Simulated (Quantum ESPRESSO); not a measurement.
# AlGaAs2 ([001] superlattice of 1 + 1 monolayers, cell built by hand): band edges, effective masses and transport

Aim: where do the bands of AlGaAs2 ([001] superlattice of 1 + 1 monolayers, cell built by hand) have their extrema, how heavy are electrons and holes, and what Seebeck coefficient follows?

Main program and level: Quantum ESPRESSO 7.5; DFT PBEsol, scalar-relativistic, plane waves, GBRV ultrasoft pseudopotentials.

The structure was built from a prototype and need not be the compound's stable phase.

## (1) Set-up

The structure is tetragonal, space group P-4m2 (No. 115). The conventional cell has a = 4.000 Å, b = 4.000 Å, c = 5.657 Å, α = 90.00°, β = 90.00°, γ = 90.00°. Ga has 4 As at 2.45 Å nearest. Nearest to As lie 2 Al at 2.45 Å and 2 Ga at 2.45 Å. Nearest to Al lie 4 As at 2.45 Å. Farther neighbours are not listed.

## (2) A first look on a coarse mesh

A coarse mesh with broad smearing shows cheaply whether there is a gap and how far the cell is from rest. The later settings follow from it.

Contents of probe.in:

```
 &control
    calculation='scf',
    prefix='x',
    outdir='./tmp',
    pseudo_dir='./pseudo',
    tprnfor=.true.,
    tstress=.true.,
    verbosity='high',
 /
 &system
    ibrav=0,
    nat=4,
    ntyp=3,
    ecutwfc=45.0,
    ecutrho=270.0,
    occupations='smearing',
    smearing='gaussian',
    degauss=0.01,
 /
 &electrons
    conv_thr=1.0d-07,
    mixing_beta=0.7,
    electron_maxstep=100,
 /
ATOMIC_SPECIES
 Ga     69.7230  Ga.upf
 As     74.9216  As.upf
 Al     26.9815  Al.upf
CELL_PARAMETERS angstrom
     4.000103000    0.000000000    0.000000000
     0.000000000    4.000103000    0.000000000
     0.000000000    0.000000000    5.657000000
ATOMIC_POSITIONS crystal
 Ga     0.000000000   0.000000000   0.000000000
 As     0.000000000   0.500000000   0.250000000
 Al     0.500000000   0.500000000   0.500000000
 As     0.500000000   0.000000000   0.750000000
K_POINTS automatic
 4 4 4 0 0 0
```

Launch:

```
$ OMP_NUM_THREADS=1 mpirun -n 4 pw.x -nk 4 -in probe.in > probe.out
```

What it wrote:

```text
Program PWSCF v.7.5

     This program is part of the open-source Quantum ESPRESSO suite
     for quantum simulation of materials; please cite
         "P. Giannozzi et al., J. Phys.:Condens. Matter 21 395502 (2009);
         "P. Giannozzi et al., J. Phys.:Condens. Matter 29 465901 (2017);
         "P. Giannozzi et al., J. Chem. Phys. 152 154105 (2020);
     in publications or presentations arising from this work. More details at

     Message from routine setup:
     using ibrav=0 with symmetry is DISCOURAGED, use correct ibrav instead

     G-vector sticks info
     --------------------
     sticks:   dense  smooth     PW     G-vecs:    dense   smooth      PW
     Sum        1225     821    241                45871    24905    4153

     Using Slab Decomposition

     bravais-lattice index     =            0
     lattice parameter (alat)  =       7.5591  a.u.
     unit-cell volume          =     610.8367 (a.u.)^3
     number of atoms/cell      =            4
     number of atomic types    =            3
     number of electrons       =        32.00
     number of Kohn-Sham states=           20
     kinetic-energy cutoff     =      45.0000  Ry
     charge density cutoff     =     270.0000  Ry
     scf convergence threshold =      1.0E-07
     mixing beta               =       0.7000
     number of iterations used =            8  plain     mixing
     Exchange-correlation= SLA  PW   PSX  PSC
                           (   1   4  10   8   0   0   0)

     celldm(1)=   7.559099  celldm(2)=   0.000000  celldm(3)=   0.000000
     celldm(4)=   0.000000  celldm(5)=   0.000000  celldm(6)=   0.000000

     crystal axes: (cart. coord. in units of alat)
               a(1) = (   1.000000   0.000000   0.000000 )
               a(2) = (   0.000000   1.000000   0.000000 )
               a(3) = (   0.000000   0.000000   1.414214 )

     reciprocal axes: (cart. coord. in units 2 pi/alat)
               b(1) = (  1.000000  0.000000  0.000000 )
               b(2) = (  0.000000  1.000000  0.000000 )
               b(3) = (  0.000000  0.000000  0.707107 )

     PseudoPot. # 1 for Ga read from file:
     ./pseudo/Ga.upf
     Pseudo is Ultrasoft + core correction, Zval = 19.0
     Using radial grid of  871 points,  6 beta functions with:
                l(1) =   0
                l(2) =   0
                l(3) =   1
                l(4) =   1
                l(5) =   2
                l(6) =   2
     Q(r) pseudized with  8 coefficients,  rinner =    1.250   1.250   1.250
                                                       1.250   1.250

     PseudoPot. # 2 for As read from file:
     ./pseudo/As.upf
     Pseudo is Ultrasoft + core correction, Zval =  5.0
     Using radial grid of  875 points,  6 beta functions with:
                l(1) =   0
                l(2) =   0
                l(3) =   1
                l(4) =   1
                l(5) =   2
                l(6) =   2
     Q(r) pseudized with  8 coefficients,  rinner =    1.300   1.300   1.300
                                                       1.300   1.300

     PseudoPot. # 3 for Al read from file:
     ./pseudo/Al.upf
     Pseudo is Ultrasoft + core correction, Zval =  3.0
     Using radial grid of  893 points,  3 beta functions with:
                l(1) =   0
                l(2) =   1
                l(3) =   2
     Q(r) pseudized with  8 coefficients,  rinner =    0.900   0.900   0.900
                                                       0.900   0.900

     atomic species   valence    mass     pseudopotential
     Ga               19.00    69.72300     Ga( 1.00)
     As                5.00    74.92160     As( 1.00)
     Al                3.00    26.98150     Al( 1.00)

      8 Sym. Ops. (no inversion) found

                                    s                        frac. trans.

      isym =  1     identity

 cryst.   s( 1) = (     1          0          0      )
                  (     0          1          0      )
                  (     0          0          1      )

 cart.    s( 1) = (  1.0000000  0.0000000  0.0000000 )
                  (  0.0000000  1.0000000  0.0000000 )
                  (  0.0000000  0.0000000  1.0000000 )

      isym =  2     180 deg rotation - cart. axis [0,0,1]

 cryst.   s( 2) = (    -1          0          0      )
                  (     0         -1          0      )
                  (     0          0          1      )

 cart.    s( 2) = ( -1.0000000  0.0000000  0.0000000 )
                  (  0.0000000 -1.0000000  0.0000000 )
                  (  0.0000000  0.0000000  1.0000000 )

      isym =  3     180 deg rotation - cart. axis [1,1,0]

 cryst.   s( 3) = (     0          1          0      )
                  (     1          0          0      )
                  (     0          0         -1      )

 cart.    s( 3) = (  0.0000000  1.0000000  0.0000000 )
                  (  1.0000000  0.0000000  0.0000000 )
                  (  0.0000000  0.0000000 -1.0000000 )

      isym =  4     180 deg rotation - cart. axis [1,-1,0]

 cryst.   s( 4) = (     0         -1          0      )
                  (    -1          0          0      )
                  (     0          0         -1      )

 cart.    s( 4) = (  0.0000000 -1.0000000  0.0000000 )
                  ( -1.0000000  0.0000000  0.0000000 )
                  (  0.0000000  0.0000000 -1.0000000 )

      isym =  5     inv. 180 deg rotation - cart. axis [0,1,0]

 cryst.   s( 5) = (     1          0          0      )
[...]
cart.    s( 5) = (  1.0000000  0.0000000  0.0000000 )
[...]
isym =  6     inv. 180 deg rotation - cart. axis [1,0,0]

 cryst.   s( 6) = (    -1          0          0      )
[...]
cart.    s( 6) = ( -1.0000000  0.0000000  0.0000000 )
[...]
isym =  7     inv.  90 deg rotation - cart. axis [0,0,-1]

 cryst.   s( 7) = (     0          1          0      )
                  (    -1          0          0      )
                  (     0          0         -1      )

 cart.    s( 7) = (  0.0000000 -1.0000000  0.0000000 )
                  (  1.0000000  0.0000000  0.0000000 )
                  (  0.0000000  0.0000000 -1.0000000 )

      isym =  8     inv.  90 deg rotation - cart. axis [0,0,1]

 cryst.   s( 8) = (     0         -1          0      )
                  (     1          0          0      )
                  (     0          0         -1      )

 cart.    s( 8) = (  0.0000000  1.0000000  0.0000000 )
                  ( -1.0000000  0.0000000  0.0000000 )
                  (  0.0000000  0.0000000 -1.0000000 )

   Cartesian axes

[...]
occupation numbers
[...]
0.0000   0.0000   0.0000   0.0000

          k = 0.0000-0.5000 0.1768 (  3108 PWs)   bands (ev):

[...]
8.1665   8.8003  10.3954  10.5754

     occupation numbers
[...]
0.0000   0.0000   0.0000   0.0000

          k = 0.0000-0.5000-0.3536 (  3076 PWs)   bands (ev):

[...]
occupation numbers
[...]
k = 0.2500 0.2500 0.0000 (  3151 PWs)   bands (ev):

[...]
occupation numbers
[...]
k = 0.2500 0.2500 0.1768 (  3106 PWs)   bands (ev):

[...]
occupation numbers
[...]
k = 0.2500 0.2500-0.3536 (  3108 PWs)   bands (ev):

[...]
occupation numbers
[...]
k = 0.2500-0.5000 0.0000 (  3106 PWs)   bands (ev):

[...]
occupation numbers
[...]
k = 0.2500-0.5000 0.1768 (  3128 PWs)   bands (ev):

[...]
occupation numbers
[...]
k = 0.2500-0.5000-0.3536 (  3112 PWs)   bands (ev):

[...]
8.9913   9.6322  10.0134  10.0999

     occupation numbers
[...]
0.0000   0.0000   0.0000   0.0000

          k =-0.5000-0.5000 0.0000 (  3176 PWs)   bands (ev):

[...]
7.2999   7.2999   7.4008   8.3135

     occupation numbers
[...]
0.0000   0.0000   0.0000   0.0000

          k =-0.5000-0.5000 0.1768 (  3136 PWs)   bands (ev):

   -87.9829 -87.9772 -87.9772  -8.6236  -8.6236  -8.5365  -8.5214  -8.5091
    -4.0708  -4.0708  -0.5850   0.4758   2.9577   3.0931   3.1457   3.1457
     8.3977   8.3977   8.6164   9.3610

     occupation numbers
     1.0000   1.0000   1.0000   1.0000   1.0000   1.0000   1.0000   1.0000
     1.0000   1.0000   1.0000   1.0000   1.0000   1.0000   1.0000   1.0000
     0.0000   0.0000   0.0000   0.0000

          k =-0.5000-0.5000-0.3536 (  3128 PWs)   bands (ev):

   -87.9828 -87.9772 -87.9772  -8.6247  -8.6247  -8.5365  -8.5212  -8.5086
    -4.0478  -4.0478  -0.4641   0.6399   2.4999   2.6647   2.8457   2.8457
    10.3672  10.3672  10.7964  11.3657

     occupation numbers
     1.0000   1.0000   1.0000   1.0000   1.0000   1.0000   1.0000   1.0000
     1.0000   1.0000   1.0000   1.0000   1.0000   1.0000   1.0000   1.0000
     0.0000   0.0000   0.0000   0.0000

     the Fermi energy is     6.4915 ev

!    total energy              =    -501.72271578 Ry
     estimated scf accuracy    <          6.6E-09 Ry
     smearing contrib. (-TS)   =      -0.00000000 Ry
     internal energy E=F+TS    =    -501.72271578 Ry

     The total energy is F=E-TS. E is the sum of the following terms:
     one-electron contribution =    -457.85784264 Ry
     hartree contribution      =     239.74416999 Ry
     xc contribution           =    -114.87316971 Ry
     ewald contribution        =    -168.73587341 Ry

     convergence has been achieved in   9 iterations

     Forces acting on atoms (cartesian axes, Ry/au):

     atom    1 type  1   force =     0.00000000    0.00000000    0.00000000
     atom    2 type  2   force =     0.00000000    0.00000000    0.00155826
     atom    3 type  3   force =     0.00000000    0.00000000    0.00000000
     atom    4 type  2   force =     0.00000000    0.00000000   -0.00155826
     The non-local contrib.  to forces
     atom    1 type  1   force =     0.00000000    0.00000000    0.00000000
     atom    2 type  2   force =     0.00000000    0.00000000    0.07249577
     atom    3 type  3   force =     0.00000000    0.00000000    0.00000000
     atom    4 type  2   force =     0.00000000    0.00000000   -0.07249577
     The ionic contribution  to forces
     atom    1 type  1   force =    -0.00000000   -0.00000000    0.00000000
     atom    2 type  2   force =     0.00000000   -0.00000000    6.60454082
     atom    3 type  3   force =     0.00000000    0.00000000    0.00000000
     atom    4 type  2   force =    -0.00000000    0.00000000   -6.60454082
     The local contribution  to forces
     atom    1 type  1   force =     0.00000000    0.00000000    0.00000000
     atom    2 type  2   force =     0.00000000    0.00000000   -6.68357858
     atom    3 type  3   force =    -0.00000000   -0.00000000    0.00000000
     atom    4 type  2   force =    -0.00000000    0.00000000    6.68357858
     The core correction contribution to forces
[...]
The Hubbard contrib.    to forces
     atom    1 type  1   force =     0.00000000    0.00000000    0.00000000
     atom    2 type  2   force =     0.00000000    0.00000000    0.00000000
     atom    3 type  3   force =     0.00000000    0.00000000    0.00000000
     atom    4 type  2   force =     0.00000000    0.00000000    0.00000000
     The SCF correction term to forces
     atom    1 type  1   force =     0.00000000   -0.00000000    0.00000000
     atom    2 type  2   force =    -0.00000000    0.00000000    0.00004914
     atom    3 type  3   force =    -0.00000000   -0.00000000    0.00000000
     atom    4 type  2   force =    -0.00000000    0.00000000   -0.00004914

     Total force =     0.002204     Total SCF correction =     0.000069

     Computing stress (Cartesian axis) and pressure

          total   stress  (Ry/bohr**3)                   (kbar)     P=        6.21
   0.00006647   0.00000000   0.00000000            9.78        0.00        0.00
   0.00000000   0.00006647   0.00000000            0.00        9.78        0.00
   0.00000000   0.00000000  -0.00000630            0.00        0.00       -0.93

     kinetic stress (kbar)   5364.93      0.00      0.00
                                0.00   5364.93      0.00
                                0.00      0.00   5345.51

     local   stress (kbar) -11694.05      0.00     -0.00
                                0.00 -11694.05     -0.00
                               -0.00     -0.00   4323.08

     nonloc. stress (kbar)   -492.10     -0.00      0.00
                               -0.00   -492.10      0.00
                                0.00      0.00   -485.61

     hartree stress (kbar)  21873.18     -0.00      0.00
                               -0.00  21873.18      0.00
                                0.00      0.00  13990.15

     exc-cor stress (kbar)  11709.74     -0.00     -0.00
                               -0.00  11709.74     -0.00
                               -0.00     -0.00  11709.48

     corecor stress (kbar) -15917.71     -0.00      0.00
                               -0.00 -15917.71      0.00
                                0.00      0.00 -15916.06

     ewald   stress (kbar) -10834.22      0.00      0.00
                                0.00 -10834.22      0.00
                                0.00      0.00 -18967.48

     hubbard stress (kbar)      0.00      0.00      0.00
                                0.00      0.00      0.00
                                0.00      0.00      0.00

     DFT-D   stress (kbar)      0.00      0.00      0.00
[...]
XDM     stress (kbar)      0.00      0.00      0.00
[...]
dft-nl  stress (kbar)      0.00      0.00      0.00
                                0.00      0.00      0.00
                                0.00      0.00      0.00

     TS-vdW  stress (kbar)      0.00      0.00      0.00
                                0.00      0.00      0.00
                                0.00      0.00      0.00

     MDB     stress (kbar)      0.00      0.00      0.00
                                0.00      0.00      0.00
                                0.00      0.00      0.00

     3D-RISM stress (kbar)      0.00      0.00      0.00
                                0.00      0.00      0.00
                                0.00      0.00      0.00

     Writing all to output data dir ./tmp/x.save/ :
     XML data file, charge density, pseudopotentials, collected wavefunctions

   JOB DONE.
```

The job ended after 14 s (4 MPI ranks of Arm Neoverse N1, shared host; peak memory 0.11 GiB).

A gap read on the k-mesh alone can miss the band edges.

Numbers from this step:

```yaml
free_energy: -6826.2853 eV
energy_per_atom: -1706.5713 eV
volume_per_atom: 22.63 Å³
pressure: 0.621 GPa
gap_on_the_ground_state_mesh: 1.016 eV
```

The cell starts near rest (0.6 GPa), and the mesh shows a gap of 1.02 eV.

(Continued in part 2 of 7.)

[Launcher and loader lines and one remark on files are left out of these logs.]

[Logs are printed without paths, hosts, clocks, repeated set-up lines and the standing remarks that a program may print on its own settings, such as how far it seeks lower states.]

[Hosts, paths, dates, database ids (printed as entryN), source tags and the programs' standing remarks are cut or masked in the printed files.]
